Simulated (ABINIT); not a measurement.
Records of electronic-structure calculations.

```xyz
3
Lattice="3.622 0.000 0.000 -1.811 3.137 0.000 0.000 0.000 3.344" Properties=species:S:1:pos:R:3 pbc="T T T" subject="H2Pb (P-3m1): zone-centre phonons" method="DFT LDA, scalar-relativistic, plane waves, HGH norm-conserving pseudopotentials" program="ABINIT 10.8.3" settings_of_one_run="cutoff 43 Ha, 9×9×8 k-mesh, ecutsm 3 Ha, nonlocal form spherical harmonics, Gaussian occupations, smearing width 0.01 Ha, q point (0, 0, 0), tolvrs 1.00e-10" notes="The structure was built from a prototype and need not be the compound’s stable phase. The program’s warnings: Pseudopotential file pspxc: 1, not equal TO input ixc: 7 
. Spin-orbit coupling is left out, which can matter for the heavy elements here. The HGH files keep few electrons and have no core correction, which is cheap but rough for Pb. In a metal the frequencies hang on the k mesh and the smearing, most of all near Kohn anomalies." space_group_after_relaxation="P-3m1" volume_per_atom="12.7 Å³" highest_optical_zone_centre_mode_no_lo_to_term="815.6 cm⁻¹" lowest_optical_zone_centre_mode="-231.3 cm⁻¹" imaginary_optical_modes_at_the_zone_centre_no_q_mesh_in_this_session="yes"
Pb    0.000    0.000    0.000
H     0.000    2.091    0.803
H     1.811    1.046    2.541
```

Wall times in the study that this comes from, which may hold more runs than are used here (ABINIT, LDA, H2Pb, 3 atoms), on shared hosts:

| run | k-mesh | cutoff | hardware | runs | wall time |
| --- | --- | --- | --- | --- | --- |
| single point | 6×6×4 | 43 Ha | 2 MPI ranks of Intel Xeon at 2.70GHz | 1 | 16 s |
| relax cell and atoms | 6×6×4 | 34.4 Ha | 2 MPI ranks of Intel Xeon at 2.70GHz | 1 | 4.7 min |
| relax cell and atoms | 6×6×6 | 34.4 Ha | 2 MPI ranks of Intel Xeon at 2.70GHz | 1 | 69 s |
| relax cell and atoms | 9×9×8 | 43 Ha | 2 MPI ranks of Intel Xeon at 2.70GHz | 1 | 7.3 min |
| single point | 9×9×8 | 43 Ha | 2 MPI ranks of Intel Xeon at 2.70GHz | 1 | 35 s |
| zone-centre linear response | 9×9×8 | 43 Ha | 2 MPI ranks of Intel Xeon at 2.70GHz | 1 | 4.6 min |
| zone-centre analysis | 9×9×8 | 43 Ha | 1 thread of Intel Xeon at 2.70GHz | 2 | 0.85 to 0.89 s each |

Each time is that of one step. Some steps read the files of earlier runs, which need not all be listed here.

[Host names and launcher messages were left out of these logs when they were recorded.]

[Logs are printed without paths, hosts, clocks, repeated set-up lines and the standing remarks that a program may print on its own settings, such as how far it seeks lower states.]

[Hosts, paths, dates, database ids (printed as entryN), source tags and the programs' standing remarks are cut or masked in the printed files.]
